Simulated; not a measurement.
**Vibrations at Cu_Zn-H in ZnO (P6_3mc)**

Which modes are local to Cu_Zn-H in ZnO (P6_3mc), and how do they shift with mass?

Main program and level: unnamed code; plane-wave PAW DFT, LDA; finite-displacement force constants among the atoms nearest to a defect, the others at rest.

## (1) Starting point

The cell holds 97 atoms: 47 Zn, 48 O, 1 Cu and 1 H. Cell: a = 11.040 Å, b = 11.040 Å, c = 10.306 Å, α = 90.0°, β = 90.0°, γ = 120.0°. It derives from ZnO (space group P6_3mc). Nearest the centre at fractional (0.500, 0.333, 0.499): Cu52 at 0.61 Å, O58 at 1.82 Å, O83 at 2.08 Å, O67 at 2.09 Å, O12 at 2.47 Å, Zn49 at 3.09 Å, Zn6 at 3.12 Å, Zn53 at 3.14 Å.

The cell's shortest repeat is 10.3 Å.

## (2) Vibrational modes, charge 0

Displacing only the atoms next to the defect is far cheaper than the whole cell and serves for modes that stay there; each atom costs up to six self-consistent solves.

The 6 atoms nearest to the defect's light atom are displaced in turn, the others stay at rest.

File phon.q0/input.yaml:

```yaml
crystal:
  lattice:
    - [9.5607085, 5.51987751, 0.0]
    - [-9.5607084, 5.51987768, 0.0]
    - [0.0, 0.0, 10.30598739]
  atoms:
    - { symbol: Zn, position: [-0.00122245745, 0.16442196031, 0.24813514542] }
    - { symbol: Zn, position: [0.16772710027, -0.00033767374, 0.24839834678] }
    - { symbol: Zn, position: [0.33782081377, 0.33299735267, 0.2350566233] }
[... 1 atom line left out ...]
    - { symbol: Zn, position: [0.15713872561, 0.14936530386, 0.50809411406] }
    - { symbol: Zn, position: [0.34040603168, 0.0070806932, 0.49931510501] }
[... 2 atom lines left out ...]
    - { symbol: O, position: [0.33634360482, 0.00269445405, 0.19099133513] }
[... 1 atom line left out ...]
    - { symbol: O, position: [0.16793638249, -0.00354606082, 0.43772432342] }
    - { symbol: O, position: [0.28745349112, 0.33264859442, 0.42221893068] }
[... 2 atom lines left out ...]
    - { symbol: Zn, position: [0.32872303644, 0.33070618612, 0.75122259319] }
[... 4 atom lines left out ...]
    - { symbol: O, position: [0.16379998091, 0.16241847515, 0.69270321511] }
    - { symbol: O, position: [0.33175010714, -0.00419095736, 0.68820439065] }
[... 8 atom lines left out ...]
    - { symbol: Zn, position: [0.34246777118, 0.51658530154, 0.50785532941] }
[... 14 atom lines left out ...]
    - { symbol: O, position: [0.33410321852, 0.50007286244, 0.69250312599] }
[... 3 atom lines left out ...]
    - { symbol: Zn, position: [0.50210583983, 0.17013733936, 0.25639465261] }
[... 1 atom line left out ...]
    - { symbol: Zn, position: [0.83478610099, 0.33353751806, 0.24883256646] }
    - { symbol: Cu, position: [0.55173280385, 0.36783894609, 0.53267842476] }
    - { symbol: Zn, position: [0.66509618311, 0.16982550443, 0.49909622292] }
[... 1 atom line left out ...]
    - { symbol: O, position: [0.50196197143, 0.33267609325, 0.18362990034] }
    - { symbol: O, position: [0.66690327594, 0.16778251603, 0.18990460631] }
[... 1 atom line left out ...]
    - { symbol: O, position: [0.50211917518, 0.17831650804, 0.44365220745] }
[... 1 atom line left out ...]
    - { symbol: O, position: [0.83479933772, 0.33357738645, 0.43775262987] }
    - { symbol: Zn, position: [0.49878007688, 0.15857003642, 0.7510885615] }
[... 1 atom line left out ...]
    - { symbol: Zn, position: [0.83275352303, 0.33186863278, 0.74949260624] }
[... 3 atom lines left out ...]
    - { symbol: O, position: [0.49283403305, 0.32402706162, 0.70167206961] }
    - { symbol: O, position: [0.6674641731, 0.16507485272, 0.68857426955] }
[... 4 atom lines left out ...]
    - { symbol: Zn, position: [0.50140940918, 0.66741505608, 0.24733433121] }
    - { symbol: Zn, position: [0.6686677282, 0.49993303821, 0.24040654121] }
[... 2 atom lines left out ...]
    - { symbol: Zn, position: [0.66934769591, 0.66750122856, 0.4983428104] }
    - { symbol: Zn, position: [0.83587301439, 0.50028856575, 0.49841778899] }
[... 3 atom lines left out ...]
    - { symbol: O, position: [0.50476009252, 0.67136630756, 0.4368874235] }
    - { symbol: O, position: [0.67593546668, 0.50812486324, 0.42614012736] }
[... 1 atom line left out ...]
    - { symbol: Zn, position: [0.50306793459, 0.66798590532, 0.75080975195] }
    - { symbol: Zn, position: [0.66631904279, 0.49826025828, 0.74957957436] }
[... 5 atom lines left out ...]
    - { symbol: O, position: [0.66728537881, 0.66529771996, 0.68777064142] }
    - { symbol: O, position: [0.83381595973, 0.4989460867, 0.68816617093] }
[... 3 atom lines left out ...]
    - { symbol: H, position: [0.20083905962, 0.33341371712, 0.39747959167] }
  host:
    repeats: [2, 2, 2]
    atoms:
      - { symbol: Zn, position: [0.0, 0.33333333, 0.49880717] }
      - { symbol: Zn, position: [0.33333333, 0.0, 0.49880717] }
      # ... 10 more atoms of the perfect host
basis:
  ecutwfc: 420
  xc_grid: 2
hamiltonian:
  xc: lda
kpoints:
  mp_grid: { grid: [1, 1, 1] }
scf:
  occupations: { method: fermi_dirac, width: 0.01 }
  max_iter: 80
output: {}
checkpoint:
  read: "../q0.relax_smeared.run"
  write: "../phon.q0.run"
  compress: false
  write_wavefunctions: false
  write_every: 100000
phonons:
  supercell: [1, 1, 1]
  displaced_sites: [4, 9, 11, 29, 34, 96]
```

Launch:

```console
$ dft run input.yaml --threads 4 --pin off --max-ram 7536MiB --backend cpu --events-out ev --progress --plain --runs-dir out
```

Numbers of over 12 decimals in the logs are rounded to 6 here.

What it wrote:

```text
[... repeated set-up lines and file paths are left out, and long positions are rounded to six places ...]
Engine: dft, aarch64-unknown-linux-gnu
Pseudopotentials: kind: paw
Pseudopotential: Zn, paw, valence charge 12, recommended cutoff 420 eV (normal), Zn.paw
Pseudopotential: O, paw, valence charge 6, recommended cutoff 420 eV (normal), O.paw
Pseudopotential: Cu, paw, valence charge 19, recommended cutoff 420 eV (normal), Cu.paw
Pseudopotential: H, paw, valence charge 1, recommended cutoff 420 eV (normal), H.paw
Functional definition: SPW92
  exchange = slater_x
  correlation = pw_c
Crystal: 97 atoms, lattice volume = 1087.775 Å³
Basis set: ecut = 420 eV, 21287 PW (Γ), exchange–correlation on 150×150×144 points (8 copies of the dense FFT grid, shifted against one another)
Bands: 533, of which v1, the nominal top of the filled ones, is band 436 counted from 1 (435 counted from 0)
Symmetry: 1 space group operations
k-points: 1
Non-local potential: Zn, projectors of the file, l = 0: 2, l = 1: 2, l = 2: 3, l = 3: 1
Non-local potential: O, projectors of the file, l = 0: 2, l = 1: 2, l = 2: 1
Non-local potential: Cu, projectors of the file, l = 0: 3, l = 1: 2, l = 2: 3, l = 3: 1
Non-local potential: H, projectors of the file, l = 0: 2, l = 1: 1
PAW form: soft (Blöchl's): semilocal exchange-correlation on the pseudo side does not see the compensation charge
PAW frozen core: Zn, regenerated for the run's functional, and the local potential with it (the file was generated under x = pbe(κ = 0.804, μ = 0.219515), c = pbe(β = 0.066725))
PAW frozen core: O, regenerated for the run's functional, and the local potential with it (the file was generated under x = pbe(κ = 0.804, μ = 0.219515), c = pbe(β = 0.066725))
PAW frozen core: Cu, regenerated for the run's functional, and the local potential with it (the file was generated under x = pbe(κ = 0.804, μ = 0.219515), c = pbe(β = 0.066725))
PAW one-centre angular grid: Zn, 590 points (default); XC on 64 Gauss nodes
PAW one-centre angular grid: O, 110 points (default); XC on 64 Gauss nodes
PAW one-centre angular grid: Cu, 590 points (default); XC on 64 Gauss nodes
PAW one-centre angular grid: H, 110 points (default); XC on 64 Gauss nodes
Initial density: read from a saved state, or passed on in memory by an earlier SCF of this step, an earlier step, the calling program or the single point that the run made first
Initial wavefunctions: those read from a saved state, or passed on in memory by an earlier step or the calling program
Functional: x = slater, c = lda
iter 1 solved again at ethr=8.98e-12 eV; its pass at ethr=3.10e-3 eV (dr2=7.83e-8 eV) is discarded
SCF iter   1: F=—  HF=-185816.708737 eV  |F-HF|=—  |Δ(HF+E_count)|=         —  Δρ=1.63e-6  dr2=7.64e-8  ethr=8.98e-12  ⟨swp⟩=1.0  Hψ=1478  notcnv=0
preconditioner: auto → Resta (q_TF=auto, 2.630 Å⁻¹)  ε∞=7.6  [insulator: Δε(μ)=0.370 eV  Ē_g=12.841 eV  σ=0.010 eV  W_gap=1.00  n_scr=332 (ndim 8)  ℏωp=33.1 eV  f_vac=0.027  D(μ)=0.00/eV (n_scr^D=0)  ε∞_Penn≈7.6]
SCF iter   2: F=—  HF=-185816.708737 eV  |F-HF|=—  |Δ(HF+E_count)|=   2.68e-9  Δρ=3.34e-6  dr2=1.23e-7  ethr=8.76e-12  ⟨swp⟩=2.0  Hψ=969  notcnv=0
SCF iter   3: F=—  HF=-185816.708737 eV  |F-HF|=—  |Δ(HF+E_count)|=   5.36e-9  Δρ=4.99e-6  dr2=2.88e-7  ethr=8.76e-12  ⟨swp⟩=2.0  Hψ=969  notcnv=0  recentre
SCF iter   4: F=—  HF=-185816.708737 eV  |F-HF|=—  |Δ(HF+E_count)|=   2.07e-8  Δρ=5.66e-7  dr2=3.40e-9  ethr=8.76e-12  ⟨swp⟩=2.0  Hψ=969  notcnv=0
SCF iter   5: F=—  HF=-185816.708737 eV  |F-HF|=—  |Δ(HF+E_count)|=  2.91e-10  Δρ=3.21e-7  dr2=1.16e-9  ethr=1.00e-12  ⟨swp⟩=1.0  Hψ=533  notcnv=0
SCF iter   6: F=—  HF=-185816.708737 eV  |F-HF|=—  |Δ(HF+E_count)|=  1.16e-10  Δρ=1.40e-7  dr2=2.30e-10  ethr=1.00e-12  ⟨swp⟩=1.0  Hψ=533  notcnv=0
[...]
SCF 8 converged in 12 iterations: F = -185816.708699 eV  dr2 = 4.89e-12
[...]
SCF 9 converged in 7 iterations: F = -185816.708688 eV  dr2 = 6.86e-13
[...]
SCF 10 converged in 13 iterations: F = -185816.708712 eV  dr2 = 7.65e-13
[...]
SCF 11 converged in 6 iterations: F = -185816.708711 eV  dr2 = 5.39e-12
[...]
SCF 12 converged in 12 iterations: F = -185816.708698 eV  dr2 = 1.63e-12
[...]
SCF 13 converged in 7 iterations: F = -185816.708687 eV  dr2 = 7.10e-13
[...]
SCF 14 converged in 12 iterations: F = -185816.708697 eV  dr2 = 6.44e-13
[...]
SCF 33 converged in 6 iterations: F = -185816.708717 eV  dr2 = 5.02e-12
[...]
SCF 34 converged in 12 iterations: F = -185816.708688 eV  dr2 = 9.87e-13
[...]
SCF 35 converged in 7 iterations: F = -185816.708691 eV  dr2 = 6.98e-13
[...]
SCF 36 converged in 11 iterations: F = -185816.708698 eV  dr2 = 3.76e-12
[...]
SCF 37 converged in 7 iterations: F = -185816.708687 eV  dr2 = 7.72e-13
SCF converged after 7 iterations
Free energy (F): -185816.708737 eV
Harris-Foulkes:  -185816.708737 eV  (|F-HF|=0.00e0)
Internal energy: -185816.708737 eV  (E = F + TS)
E sigma→0 (E₀):  -185816.708737 eV
Fermi energy:    8.308257 eV
--- Per-component energies (eV) ---
  E_band       = 1171.402712
  E_kinetic    = 14881.584452
  E_local      = -98216.343706  (includes V_loc(G=0)·N_el)
  E_nonlocal   = 32041.675628
  E_hartree    = 40390.032486
  E_xc         = -9916.427784
  E_vxc        = -7080.938266  (∫ρ·V_xc dr)
  E_paw        = -91388.981749  (= ΣΔE_a)
  E_vpaw       = -21234.743278  (= ΣTr[D̂ρ^β])
  E_aug_tail   = 0.103861  (compensation charges beyond the density's cutoff)
  E_ewald      = -73686.639459
  E_core_change = 78.287534  (= ΣΔE_core)
  E_smearing   = -0.000000  (= −TS)
  E_closure    = 0.000000  (closes the sum)
  Σ components = -185816.708737   (vs F -185816.708737, Δ=0.00e0)
--- Forces (eV/Å), atoms counted from 1 ---
  atom   1  Zn     0.00130973     0.00074763     0.00095997
  atom   2  Zn     0.00097576     0.00176947     0.00109971
  [... 3 atoms left out ...]
  atom   6  Zn    -0.00169543     0.00591326    -0.00023157
  [... 5 atoms left out ...]
  atom  12  O      0.00019954    -0.00195526    -0.00304310
  [... 36 atoms left out ...]
  atom  49  Zn    -0.00127056    -0.00050609     0.00438337
  [... 2 atoms left out ...]
  atom  52  Cu     0.00013884     0.00477526    -0.00256755
  atom  53  Zn    -0.00345874    -0.00300326     0.00156778
  [... 4 atoms left out ...]
  atom  58  O      0.00352213    -0.00436899    -0.00011342
  [... 8 atoms left out ...]
  atom  67  O      0.00081642    -0.00528169    -0.00263819
  [... 9 atoms left out ...]
  atom  77  Zn    -0.00016822    -0.00007101     0.00310662
  [... 5 atoms left out ...]
  atom  83  O     -0.00047453    -0.00179147    -0.00098986
  [... 2 atoms left out ...]
  atom  86  Zn    -0.00017580    -0.00009486     0.00321187
  [... 11 atoms left out ...]
  max |Σ_I F_I| component: 1.11e-6 eV/Å
--- Band table (eV) ---
  k-point 0: bands = ["-102.4005", "-60.4869", "-60.1581", "-60.0658", [... 525 left out ...] "17.0794", "17.1104", "17.2942", "17.3804"]
--- Phonons: 36 displaced members + reference (amplitude 0.0025 Å, Σ member SCF iterations 319) ---
  symmetry images taken by strict's conditions (phonons.symmetry_images: auto; settled by no image being taken that strict refuses)
  force constants formed among 6 of 97 sites (Zn 4, O 9, O 11, Zn 29, O 34, H 96); the other 91 at rest. The modes move the named sites alone.
  the frequencies, the zero-point energy and the sums are of the block with the acoustic sum rule laid on its rows. Row sums over every site: 1.0e-4 eV/Å² at the most
  transpose residual: 4.7e-4 eV/Å²
  largest component of a force at the reference: 3.2e-3 eV/Å on a named site, 5.9e-3 eV/Å on a site at rest
  frequencies among the named sites at Γ of the cell (cm⁻¹): 118.90 144.83 165.25 205.99 246.42 250.93 269.18 409.53 417.29 435.83 448.44 460.26 489.12 492.25 501.35 838.64 916.44 3346.49
  unstable modes among the named sites: 0
  frequencies as built, with no sum rule (cm⁻¹): 118.90 144.83 165.25 205.99 246.42 250.93 269.18 409.53 417.29 435.83 448.44 460.26 489.12 492.25 501.35 838.64 916.44 3346.49
  zero-point energy: 0.629662 eV/cell   skipped modes (ω ≤ 0): 0
  not written: the harmonic force-constant file, the file of eigenvectors (these modes' are written with the force constants), the density of states and the dispersion, which are of every site
```

Wall time 21 min (4 threads of Arm Neoverse N1, shared host); peak memory 1.9 GiB; 82 min of CPU time.

Frequencies (cm⁻¹): 119, 145, 165, 206, 246, 251, 269, 410, 417, 436, 448, 460, 489, 492, 501, 839, 916, 3346.

The highest modes, neighbours within 0.3 cm⁻¹ together, with the atoms that hold the largest share of the mass-weighted motion:

| mode (cm⁻¹) | modes | mostly on | share |
| --- | --- | --- | --- |
| 3346 | 1 | H97 | 0.94 |
| 916 | 1 | H97 | 0.97 |
| 839 | 1 | H97 | 0.94 |
| 501 | 1 | 3 O atoms | 0.90 |
| 492 | 1 | 3 O atoms | 0.96 |
| 489 | 1 | 2 O atoms | 0.96 |
| 460 | 1 | 2 O atoms | 0.97 |
| 448 | 1 | 2 O atoms | 0.97 |
| 436 | 1 | 3 O atoms | 0.99 |
| 417 | 1 | O12 | 0.83 |
| 410 | 1 | 3 O atoms | 0.95 |
| 269 | 1 | O12 | 0.60 |

Displacements in the mode at 3346 cm⁻¹, the longest set to 1:

| atom | x | y | z |
| --- | --- | --- | --- |
| H97 | -0.84 | -0.47 | -0.27 |
| O12 | 0.05 | 0.03 | 0.02 |

The same force constants with one atom's mass changed (harmonic; one of equivalent atoms and modes; a selection: the three modes with most weight on each atom were tried, and rows pass where the shift fits the atom's share). 0.113 u is the muon, whose zero-point motion makes the harmonic value poor.

| atom | mass (u) | new mass (u) | mode (cm⁻¹) | with the new mass (cm⁻¹) | old over new |
| --- | --- | --- | --- | --- | --- |
| H97 | 1.008 | 0.113 | 3346 | 9726 | 0.344 |
| H97 | 1.008 | 0.113 | 916 | 2702 | 0.339 |
| H97 | 1.008 | 0.113 | 839 | 2446 | 0.343 |
| H97 | 1.008 | 2.014 | 3346 | 2433 | 1.375 |
| H97 | 1.008 | 2.014 | 916 | 661 | 1.386 |
| H97 | 1.008 | 2.014 | 839 | 616 | 1.362 |
| H97 | 1.008 | 3.016 | 3346 | 2041 | 1.639 |
| H97 | 1.008 | 3.016 | 916 | 561 | 1.634 |
| H97 | 1.008 | 3.016 | 839 | 541 | 1.549 |
| O35 | 15.999 | 17.999 | 492 | 480 | 1.025 |
| O35 | 15.999 | 17.999 | 436 | 420 | 1.036 |
| O12 | 15.999 | 17.999 | 417 | 397 | 1.051 |
| O12 | 15.999 | 17.999 | 410 | 396 | 1.034 |
| O12 | 15.999 | 17.999 | 269 | 260 | 1.033 |

## (3) Summary of results

| Item | Value |
| --- | --- |
| atoms displaced | 6 |
| highest modes | 3346, 916, 839, 501 cm⁻¹ |
| highest mode lies on | H97, share 0.94 |

**Reading.** The highest mode among the displaced atoms lies at 3346 cm⁻¹, with a share of 0.94 on H97. More than 3 % above the host's highest zone-centre mode (564 cm⁻¹, from a linear-response run of the host's unit cell, which may be at another functional or a lower cutoff, so it is good to some per cent) lie 3346 cm⁻¹ (H97), 916 cm⁻¹ (H97), 839 cm⁻¹ (H97). A mode above the host's spectrum can't spread into the crystal, and holding atoms can only lower the highest mode, so that one is local unless the host has higher modes off the zone centre. In the relaxed cell the nearest neighbours of H97 are O12 at 0.99 Å, O35 at 2.09 Å and O10 at 2.09 Å. Deuterium moves the 3346 cm⁻¹ mode to 2433 cm⁻¹, a ratio of 1.375 against √2 = 1.414 for a hydrogen on a fixed wall. These values are harmonic: anharmonicity lowers a free stretch of hydrogen by some per cent, and for hydrogen in a short hydrogen bond or a bridge it is much larger. Limits: harmonic modes at zero temperature, the far atoms held, one cell of 97 atoms sampled at the zone centre, and LDA's own bond lengths, which move frequencies by a few per cent.

[Logs are printed without paths, hosts, clocks, repeated set-up lines and the standing remarks that a program may print on its own settings, such as how far it seeks lower states.]

[Hosts, paths, dates, database ids (printed as entryN), source tags and the programs' standing remarks are cut or masked in the printed files.]

[For some hosts the program warned that the k-mesh of the response run may be too coarse for force constants and the static dielectric constant; such warnings are not shown here.]
